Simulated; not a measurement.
# 1T-ZnBr2 monolayer in a perpendicular field, part 2 of 2

What dipole does a perpendicular field induce in the 1T-ZnBr2 monolayer, and does the gap follow? A positive field points along +c.

Plane-wave DFT, PBE-D3(BJ), built-in PAW.

So far, gap on the k-mesh (eV): step 2 (relaxing the slab) 3.48.

### Step 3. Atoms held, field 0

A sawtooth potential applies the field, turning back in the middle of the vacuum. With the dipole correction the typed value is the field outside the slab. The induced dipole is small, so the SCF threshold is tight.

The cell differs from the one that the last finished run ended in (c 36.627 → 20.986 Å).

File input.yaml:

```yaml
crystal:
  lattice:
    - [3.7429817512, 0.0, 0.0]
    - [-1.8714908756, 3.2415172825, 0.0]
    - [0.0, 0.0, 20.986337316]
  atoms:
    - { symbol: Br, position: [0.6666666667, 0.3333333333, 0.4288504404] }
    - { symbol: Zn, position: [0.0, 0.0, 0.5] }
    - { symbol: Br, position: [0.3333333333, 0.6666666667, 0.5711495596] }
kpoints:
  mp_grid: { grid: [18, 18, 1] }
  band_path:
    path: [[0, 0, 0], [0.5, 0, 0], [0.33333333, 0.33333333, 0], [0, 0, 0]]
    npoints: 16
hamiltonian:
  xc: pbe
  dispersion: d3bj
scf:
  occupations: { method: fermi_dirac, width: 0.02585 }
  convergence: { dr2_threshold: 1.0e-10 }
efield:
  axis: 3
  dipole_correction: true
  ramp_position: 0.97
  ramp_width: 0.06
  amplitude: 0
output:
  dos: { projected: true, e_range: [-6, 5] }
  write_potential: true
  write_density: true
  volumetric_format: npy
  elf: true
```

Started as:

```bash
$ dft run input.yaml --threads 2 --pin off --max-ram 3072MiB --backend cpu --events-out ev --progress --plain --runs-dir out
```

Numbers of over 12 decimals in the logs are rounded to 6 here.

The log of the run:

```text
[...]
Crystal: 3 atoms, lattice volume = 254.626 Å³
Basis set: ecut = 420 eV, 4991 PW (Γ)
Bands: 17, of which v1, the nominal top of the filled ones, is band 13 counted from 1 (12 counted from 0)
Symmetry: 6 space group operations
k-points: 37 of 324 (time reversal used)
[...]
SCF iter   1: F=—  HF=-8888.456665 eV  |F-HF|=—  |Δ(HF+E_count)|=         —  Δρ=6.47e-4  dr2=1.42e-3  ethr=1.77e-3  p=0.000 e·Å  D=2.07e-14 V/Å  ΔV_dip=-0.00 eV  dr2_dipole=1.17e-8  V_vac-E_F(+/−)=5.17/5.17 eV  ⟨swp⟩=12.7  Hψ=5258  notcnv=0
efield: sawtooth ramp at fractional position 0.9700 (set: `efield.ramp_position`, or a place that a band, a saddle search or an elastic batch's reference lends), width 0.0600; the density the first Hamiltonian is built on has a dipole p = 0.000 e·Å; the dipole correction subtracts the counter field D = 2.07e-14 V/Å, which shifts the + side's vacuum level by -0.00 eV against the − side's; the planar-averaged density in the ramp window peaks in size at 4.8e-6 e/Å³
[...]
SCF iter   2: F=—  HF=-8888.458758 eV  |F-HF|=—  |Δ(HF+E_count)|=   2.09e-3  Δρ=4.24e-4  dr2=1.50e-3  ethr=5.46e-6  p=-0.000 e·Å  D=-6.46e-5 V/Å  ΔV_dip=0.00 eV  dr2_dipole=8.20e-8  V_vac-E_F(+/−)=5.24/5.24 eV  ⟨swp⟩=3.2  Hψ=1863  notcnv=0
[...]
SCF iter  10: F=-8888.458757 eV  HF=-8888.458757 eV  |F-HF|=7.28e-12  |Δ(HF+E_count)|=  6.91e-11  Δρ=9.02e-8  dr2=1.67e-11  ethr=1.00e-12  p=-0.000 e·Å  D=-9.81e-8 V/Å  ΔV_dip=0.00 eV  dr2_dipole=3.31e-13  V_vac-E_F(+/−)=5.22/5.22 eV  ⟨swp⟩=4.6  Hψ=1871  notcnv=0
SCF 1 converged in 10 iterations: F = -8888.458757 eV  dr2 = 1.67e-11
[...]
NSCF: frozen V_eff on 49 k-points
efield: sawtooth ramp at fractional position 0.9700 (kept from the solve that this one continues, or follows in the run), width 0.0600; the density the first Hamiltonian is built on has a dipole p = -0.000 e·Å; the dipole correction subtracts the counter field D = -9.81e-8 V/Å, which shifts the + side's vacuum level by +0.00 eV against the − side's; the planar-averaged density in the ramp window peaks in size at 3.3e-6 e/Å³
WARN: The output density's exchange-correlation potential varies sharply where the density is thin. Do not read a vacuum level from v_tot or v_xc, or from such a field of the output density. On a cell that repeats whose density bears no net charge and no dipole along the vacuum's axis use v_es (v_loc + v_h of the components); under efield.dipole_correction with no amplitude use v_es + v_field, which holds any externa [...]
SCF converged after 10 iterations
Free energy (F): -8888.458757 eV
[...]
Internal energy: -8888.458757 eV  (E = F + TS)
E sigma→0 (E₀):  -8888.458757 eV
Fermi energy:    -2.072502 eV
Dipole field:    D = 0.000001 V/Å  (p = 0.000001 e·Å, saw-weighted, corrected)
Work function:   Φ+ = 5.2185 eV   Φ− = 5.2186 eV
Levels:          The Fermi level and band energies are counted from a zero that moves with the ramp; work functions are not
[...]
--- Band table (eV; the first three rows and the last of 37) ---
  k-point 0: bands = [... 9 lower, -4.1235, -4.1235, -3.8492, -3.8492, -0.2233, 1.7168, 2.8410, 2.8608]
  k-point 1: bands = [... 9 lower, -4.2954, -4.1849, -3.9473, -3.8371, -0.0947, 1.8741, 2.8726, 2.8785]
  k-point 2: bands = [... 9 lower, -4.6234, -4.3324, -4.2290, -3.8286, 0.2058, 2.2449, 2.8768, 2.9935]
  k-point 36: bands = [... 9 lower, -6.5042, -6.1481, -4.4632, -4.4632, 0.4443, 3.8253, 3.8253, 5.6584]
```

Elapsed: 5 s, on 2 threads of AMD EPYC 9R45, shared host; peak memory 0.57 GiB; 9.7 s of CPU time.

In the SCF lines HF is the Harris–Foulkes energy and dr2 the Hartree energy of the density residual, in eV; the loop may stop once dr2 is under the threshold and the program's other checks hold. Hψ counts applications of the Hamiltonian.

Numbers from this step:

| Item | Value |
| --- | --- |
| gap on the k-mesh | 3.474 eV |
| dipole along the normal | 8.28e-7 e·Å |
| gap along the path | 3.475 eV |
| smallest direct gap along the path | 3.626 eV |
| ionisation energy, upper face | 6.975 eV |
| electron affinity, upper face | 3.500 eV |
| gap, the smaller of path and mesh | 3.474 eV |

Running mean over a fixed 2.8 Å (it still follows the layers) of the planar mean; the ramp of the sawtooth is left out. Table of electron's electrostatic potential energy less the Fermi level by z:

z (Å), electron's electrostatic potential energy less the Fermi level (eV) and a bar from the least value:
```
      3.0       5.22 ##############################
      3.5       5.22 ##############################
      4.0       5.22 ##############################
      4.5       5.22 ##############################
      5.0       5.22 ##############################
      5.5       5.21 ##############################
      6.0       5.19 ##############################
      6.5       5.06 ##############################
      7.0       4.46 ############################
      7.5       2.41 ######################
      8.0      -0.19 ###############
      8.5      -1.99 ###########
      9.0      -3.75 ######
      9.5      -5.46 #
     10.0      -5.90 
     10.5      -5.71 #
     11.0      -5.90 
     11.5      -5.43 #
     12.0      -3.70 ######
     12.5      -1.95 ###########
     13.0      -0.12 ################
     13.5       2.48 #######################
     14.0       4.50 ############################
     14.5       5.07 ##############################
     15.0       5.19 ##############################
     15.5       5.21 ##############################
     16.0       5.22 ##############################
     16.5       5.22 ##############################
     17.0       5.22 ##############################
     17.5       5.22 ##############################
     18.0       5.22 ##############################
```

The density of states has structure finer than the step of the table below, so its rows give means over 0.25 eV, whole bins alone (the curve runs from -6 to 3.7 eV). Peaks (eV: height): -5.830: 15.4, -5.340: 4.50, -3.460: 12.6, -2.530: 8.91, -2.330: 9.86, -2.250: 13.7, -2.110: 14.6.

Table of density of states by energy, zero at the Fermi level of the run, which the smearing sets inside the gap; means over each step:

energy (eV), density of states (states/eV a cell) and a bar:
```
    -5.75        4.9 ###################
    -5.50        2.3 #########
    -5.25        0.9 ####
    -5.00        1.4 #####
    -4.75        1.9 #######
    -4.50        1.6 ######
    -4.25        1.5 ######
    -4.00        1.7 #######
    -3.75        2.3 #########
    -3.50        4.6 ##################
    -3.25        3.0 ############
    -3.00        2.0 ########
    -2.75        2.1 ########
    -2.50        4.8 ###################
    -2.25        7.6 ##############################
    -2.00        5.1 ####################
    -1.75        1.3 #####
    -1.50        0.0 
    -1.25        0.0 
    -1.00        0.0 
    -0.75        0.0 
    -0.50        0.0 
    -0.25        0.0 
     0.00        0.0 
     0.25        0.0 
     0.50        0.0 
     0.75        0.0 
     1.00        0.0 
     1.25        0.0 
     1.50        0.0 
     1.75        0.5 ##
     2.00        1.2 #####
     2.25        1.7 #######
     2.50        2.9 ############
     2.75        1.3 #####
     3.00        0.0
```

Projected DOS per atom over height of the atomic layer and energy from the Fermi level. Layers: Br Zn Br from below.

Ten even steps from '_' (0.00 states/eV) to '@' (3.08 states/eV), each cell a mean:
```
______
______
..==..
__::__
______
______
______
______
______
______
______
______
--__--
@@__@@
==__==
--__--
++__++
::__::
::__::
::__::
......
::--::
```
Columns: height of the atomic layer (Å) from 9 to 12.0; rows upwards: energy from the Fermi level (eV) from -5.96 to 3.67.

Electronic bands along the path, in eV, zero at the Fermi level of the run, which the smearing sets inside the gap:

| point | band 10 | band 11 | band 12 | band 13 | band 14 | band 15 | band 16 | band 17 |
| --- | --- | --- | --- | --- | --- | --- | --- | --- |
| Γ | -2.05 | -2.05 | -1.78 | -1.78 | 1.85 | 3.79 | 4.91 | 4.93 |
| halfway | -3.09 | -2.76 | -2.40 | -1.83 | 2.58 | 4.49 | 5.53 | 5.78 |
| M | -3.45 | -3.29 | -2.25 | -1.98 | 1.72 | 4.58 | 6.05 | 6.15 |
| halfway | -3.90 | -3.55 | -2.39 | -2.23 | 2.23 | 5.43 | 6.15 | 6.58 |
| K | -4.43 | -4.08 | -2.39 | -2.39 | 2.52 | 5.90 | 5.90 | 7.73 |
| halfway | -3.68 | -2.72 | -2.39 | -2.13 | 2.74 | 5.18 | 5.29 | 6.18 |
| Γ | -2.05 | -2.05 | -1.78 | -1.78 | 1.85 | 3.79 | 4.91 | 4.93 |

Valence density in the ca plane at fractional y = 0.000, with atoms of Zn within 0.2 Å of it. It is the smooth field of the valence electrons, not physical close to the nuclei.

Ten steps, logarithmic in the rise over the least value, from '0' (0 e/Å³) to '9' (31 e/Å³), each cell a mean:
```
00000000000000000000002587310000000000000000
00000000000000000000001243110000000000000000
00000000000000000000111111111000000000000000
00000000000000000001111000111110000000000000
00000000000000000001111000111110000000000000
00000000000000000001111000111110000000000000
00000000000000000001111000111100000000000000
00000000000000000000001122110000000000000000
00000000000000000000001465210000000000000000
00000000000000000000002698410000000000000000
```
Columns run along c (16.0 Å, from fractional 0.08 to 0.85 of the cell), rows up along a (3.7 Å). Atoms in or near the plane, at fractional coordinates: Zn at (0.50, 0.00).

Electrostatic potential energy in the ca plane at fractional y = 0.000, with atoms of Zn within 0.2 Å of it. With pseudopotentials it is smooth inside the atoms' cores, unlike the true potential.

Ten even steps from '0' (-25 eV) to '9' (3 eV), each cell a mean:
```
99999999999999999999972000068999999999999999
99999999999999999999986100378999999999999999
99999999999999999999888766788899999999999999
99999999999999999998788888887889999999999999
99999999999999999987778899877789999999999999
99999999999999999988778888887789999999999999
99999999999999999998888877888899999999999999
99999999999999999999987423688999999999999999
99999999999999999999984000168999999999999999
99999999999999999999972000058999999999999999
```
Columns run along c (16.0 Å, from fractional 0.08 to 0.85 of the cell; values clipped at the 3rd and 97th percentile), rows up along a (3.7 Å). Atoms in or near the plane, at fractional coordinates: Zn at (0.50, 0.00).

ELF in the ca plane at fractional y = 0.000, with atoms of Zn within 0.2 Å of it. It is the smooth field of the valence electrons, not physical close to the nuclei.

Ten even steps from '0' (0.00) to '9' (0.80), each cell a mean:
```
00000000000000000000111000111000000000000000
00000000000000000012221111122211000000000000
00000000000000001346653111246654200000000000
00000000000000013589986311479987420000000000
00000000000000014799997312589998531000000000
00000000000000014689997312589997521000000000
00000000000000002467874211368875310000000000
00000000000000000123432111124432100000000000
00000000000000000000111100111100000000000000
00000000000000000000011000111000000000000000
```
Columns run along c (16.0 Å, from fractional 0.08 to 0.85 of the cell), rows up along a (3.7 Å). Atoms in or near the plane, at fractional coordinates: Zn at (0.50, 0.00).

The gap is 3.47 eV, with the valence edge 6.97 eV and the conduction edge 3.50 eV under the upper vacuum level.

### Step 4. Atoms held, field 0.1 V/Å

input.yaml: that of step 3 with these lines changed.

```diff
@@ -25,5 +25,4 @@
   ramp_width: 0.06
-  amplitude: 0
+  amplitude: 0.1
 output:
-  dos: { projected: true, e_range: [-6, 5] }
   write_potential: true
@@ -31,2 +30 @@
   volumetric_format: npy
-  elf: true
```

The log of the run:

```text
[...]
Crystal: 3 atoms, lattice volume = 254.626 Å³
Basis set: ecut = 420 eV, 4991 PW (Γ)
Bands: 17, of which v1, the nominal top of the filled ones, is band 13 counted from 1 (12 counted from 0)
Symmetry: 6 space group operations
k-points: 37 of 324 (time reversal used)
[...]
--- Band table (eV; the first three rows and the last of 37) ---
  k-point 0: bands = [... 9 lower, -4.1254, -4.1254, -3.8481, -3.8481, -0.2246, 1.7150, 2.5584, 3.0939]
  k-point 1: bands = [... 9 lower, -4.2969, -4.1864, -3.9466, -3.8363, -0.0960, 1.8715, 2.5915, 3.1155]
  k-point 2: bands = [... 9 lower, -4.6235, -4.3336, -4.2286, -3.8282, 0.2045, 2.2363, 2.6832, 3.1447]
  k-point 36: bands = [... 9 lower, -6.4997, -6.1483, -4.4728, -4.4540, 0.4439, 3.8154, 3.8326, 5.6556]
[key lines of the parts left out:]
SCF converged after 12 iterations
Free energy (F): -8888.460305 eV
Fermi energy:    -2.072496 eV
Dipole field:    D = 0.022000 V/Å  (p = 0.030958 e·Å, saw-weighted, corrected)
```

Wall time 5.3 s (2 threads); peak memory 0.56 GiB; 10 s of CPU time.

The dipole is 0.0310 e·Å, and the gap 3.474 eV.

### Step 5. Atoms held, field -0.1 V/Å

input.yaml: that of step 4 with these lines changed.

```diff
@@ -25,3 +25,3 @@
   ramp_width: 0.06
-  amplitude: 0.1
+  amplitude: -0.1
 output:
```

The log of the run:

```text
[...]
Crystal: 3 atoms, lattice volume = 254.626 Å³
Basis set: ecut = 420 eV, 4991 PW (Γ)
Bands: 17, of which v1, the nominal top of the filled ones, is band 13 counted from 1 (12 counted from 0)
Symmetry: 6 space group operations
k-points: 37 of 324 (time reversal used)
[...]
--- Band table (eV; the first three rows and the last of 37) ---
  k-point 0: bands = [... 9 lower, -4.1254, -4.1254, -3.8481, -3.8481, -0.2246, 1.7150, 2.5584, 3.0939]
  k-point 1: bands = [... 9 lower, -4.2969, -4.1864, -3.9466, -3.8363, -0.0960, 1.8715, 2.5915, 3.1155]
  k-point 2: bands = [... 9 lower, -4.6235, -4.3336, -4.2286, -3.8282, 0.2045, 2.2363, 2.6832, 3.1447]
  k-point 36: bands = [... 9 lower, -6.4997, -6.1483, -4.4728, -4.4540, 0.4439, 3.8154, 3.8326, 5.6556]
[key lines of the parts left out:]
SCF converged after 11 iterations
Free energy (F): -8888.460305 eV
Fermi energy:    -2.072495 eV
Dipole field:    D = -0.021999 V/Å  (p = -0.030956 e·Å, saw-weighted, corrected)
```

It took 5.2 s on 2 threads; peak memory 0.56 GiB.

The dipole is -0.0310 e·Å, and the gap 3.474 eV.

### Step 6. Response, atoms held

This step: plane-wave DFT, PBE-D3(BJ), built-in PAW; response to a field along the normal, atoms held.

The dipoles give the slope, and the difference of two potentials shows where the field is screened.

Numbers from this step:

```
equivalent conductor thickness p/(ε₀AE) : 4.617 Å
distance between the outer atoms        : 2.986 Å
```

Dipole of the cell against applied field:

```
applied field (V/Å)  dipole of the cell (e·Å)
            -0.1000                   -0.0310
             0.0000                    8.3e-7
             0.1000                    0.0310
```

Local field over the applied field, running mean. From the potentials at -0.1 and 0.1 V/Å; running mean over 2.5 Å. Table of local field over applied field by z:

```csv
z (Å),local field over applied field
4.08,1.000
4.37,1.000
4.81,0.998
5.10,0.997
5.54,0.991
5.83,0.983
6.12,0.968
6.56,0.922
6.85,0.868
7.14,0.793
7.58,0.654
7.87,0.554
8.31,0.402
8.60,0.312
8.89,0.242
9.33,0.179
9.62,0.162
9.91,0.155
10.35,0.148
10.64,0.148
11.08,0.155
11.37,0.162
11.66,0.179
12.10,0.242
12.39,0.312
12.68,0.402
13.12,0.554
13.41,0.654
13.85,0.793
14.14,0.868
14.43,0.922
14.87,0.968
15.16,0.983
15.45,0.991
15.89,0.997
16.18,0.998
16.61,1.000
16.91,1.000
```

Electrons, planar mean, per unit field. The induced electron density by z:

| z (Å) | induced electron density (e/Å³ per V/Å) |
| --- | --- |
| 4.08 | 8.4e-7 |
| 4.52 | 2.6e-6 |
| 4.96 | 8.1e-6 |
| 5.39 | 2.5e-5 |
| 5.83 | 7.2e-5 |
| 6.27 | 2.0e-4 |
| 6.70 | 5.1e-4 |
| 7.14 | 0.00123 |
| 7.58 | 0.00253 |
| 8.02 | 0.00363 |
| 8.45 | 0.00231 |
| 8.89 | 0.00101 |
| 9.33 | 2.6e-4 |
| 9.76 | -0.00135 |
| 10.20 | -9.0e-4 |
| 10.78 | 9.0e-4 |
| 11.22 | 0.00135 |
| 11.66 | -2.6e-4 |
| 12.10 | -0.00101 |
| 12.53 | -0.00231 |
| 12.97 | -0.00363 |
| 13.41 | -0.00253 |
| 13.85 | -0.00123 |
| 14.28 | -5.1e-4 |
| 14.72 | -2.0e-4 |
| 15.16 | -7.2e-5 |
| 15.59 | -2.5e-5 |
| 16.03 | -8.1e-6 |
| 16.47 | -2.6e-6 |
| 16.91 | -8.3e-7 |

The smaller of the gaps on the path and on the k-mesh, counted as 0 under 0.03 eV; in a wide-gap layer a fall can come from a state in the tilted vacuum. The gap stays at 3.47 eV for applied field from -0.1 to 0.1 V/Å.

By hand: between -0.1 and 0.1 V/Å the dipole changes by 0.06191 e·Å, a slope of 0.3096 e·Å²/V. A perfect conductor of thickness t has p = ε₀AEt, so t = 180.95 × 0.3096 / 12.133 = 4.62 Å (e/ε₀ = 180.95 V·Å, A in Å²).

The induced dipole is that of a conductor 4.62 Å thick.

### Step 7. Summary of results

| Quantity | Value |
| --- | --- |
| gap without field | 3.47 eV |
| ionisation energy, upper face | 6.97 eV |
| electron affinity, upper face | 3.50 eV |
| equivalent conductor thickness, atoms held | 4.62 Å |

**Reading.** The induced dipole equals that of a perfect conductor 4.62 Å thick, while the outer atoms lie 2.99 Å apart; an out-of-plane ε follows only once a thickness t is chosen, by 1 − 1/ε = 4.62 Å / t. The gap stays within 0.01 eV of 3.47 eV over the fields run, up to 0.1 V/Å in size. Semilocal functionals give gaps that are too small, and excitons are not included. Spin-orbit coupling is left out.

[Logs are printed without paths, hosts, clocks, repeated set-up lines and the standing remarks that a program may print on its own settings, such as how far it seeks lower states.]

[Hosts, paths, dates, database ids (printed as entryN), source tags and the programs' standing remarks are cut or masked in the printed files.]

[Maps of the electrostatic potential energy from the program leave out the sawtooth potential of an applied field or a dipole correction, so their vacuum need not be flat; planar profiles and work functions include it.]

[The density of states shown here was stored with 400 of the rows of the run's finer table, so its peaks can read low, often by over a quarter, or be missed, and its means over a window can be off by a tenth or more.]
